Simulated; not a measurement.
System: Ba(111).

The cell holds 11 atoms: 11 Ba. Cell: a = 7.099 Å, b = 7.099 Å, c = 32.491 Å, α = 90.0°, β = 90.0°, γ = 60.0°. Vacuum lies along c.

```xyz
11
Lattice="7.0994 0.0000 0.0000 3.5497 6.1482 0.0000 0.0000 0.0000 32.4915" Properties=species:S:1:pos:R:3
Ba    7.0994    4.0988    9.0000
Ba    0.0000    0.0000   10.4491
Ba    3.5497    2.0494   11.8983
Ba    7.0994    4.0988   13.3474
Ba    0.0000    0.0000   14.7966
Ba    3.5497    2.0494   16.2457
Ba    7.0994    4.0988   17.6949
Ba    0.0000    0.0000   19.1440
Ba    3.5497    2.0494   20.5932
Ba    7.0994    4.0988   22.0423
Ba    0.0000    0.0000   23.4915
```

Level of theory: plane-wave DFT, PBE, built-in PAW. Settings: metal Ba, face 111, setting cutoff 200 eV.

Running mean over 1.449 Å of the planar mean; the ramp of the sawtooth is left out.

**Question.** Give the electron's electrostatic potential energy less the Fermi level against z at this level of theory.

In the vacuum the potential turns flat, and its height over the Fermi level, 2.40 eV, is the work function of the face beside that plateau.

Electron's electrostatic potential energy less the Fermi level against z:

z (Å), electron's electrostatic potential energy less the Fermi level (eV) and a bar from the least value:
```
        4       2.40 ##############################
        5       2.38 ##############################
        6       2.30 #############################
        7       1.94 ############################
        8       0.18 ##################
        9      -2.46 ###
       10      -3.10 
       11      -2.96 #
       12      -2.87 #
       13      -2.90 #
       14      -2.93 #
       15      -2.94 #
       16      -2.94 #
       17      -2.94 #
       18      -2.94 #
       19      -2.92 #
       20      -2.87 #
       21      -2.89 #
       22      -3.05 
       23      -3.00 #
       24      -1.26 ##########
       25       1.37 ########################
       26       2.20 #############################
       27       2.36 ##############################
       28       2.39 ##############################
       29       2.40 ##############################
```

Measured cost of this study's runs, whether or not they are used above (SCF, PBE, Ba, 11 atoms), all on 2 threads of Arm Neoverse N1, shared host:

| k-mesh | cutoff | runs | wall time |
| --- | --- | --- | --- |
| 7×7×1 | 200 eV | 1 | 74 s |
| 7×7×1 | 300 eV | 1 | 2.3 min |
| 7×7×1 | 420 eV | 5 | 2.9 to 4.1 min each |
| 7×7×1 | 600 eV | 1 | 6.2 min |
| 1×1×1 | 420 eV | 1 | 32 s |
| 2×2×1 | 420 eV | 1 | 43 s |
| 5×5×1 | 420 eV | 1 | 2.4 min |
| 10×10×1 | 420 eV | 1 | 6.4 min |

[Logs are printed without paths, hosts, clocks, repeated set-up lines and the standing remarks that a program may print on its own settings, such as how far it seeks lower states.]

[Hosts, paths, dates, database ids (printed as entryN), source tags and the programs' standing remarks are cut or masked in the printed files.]

[Maps of the electrostatic potential energy from the program leave out the sawtooth potential of an applied field or a dipole correction, so their vacuum need not be flat; planar profiles and work functions include it.]
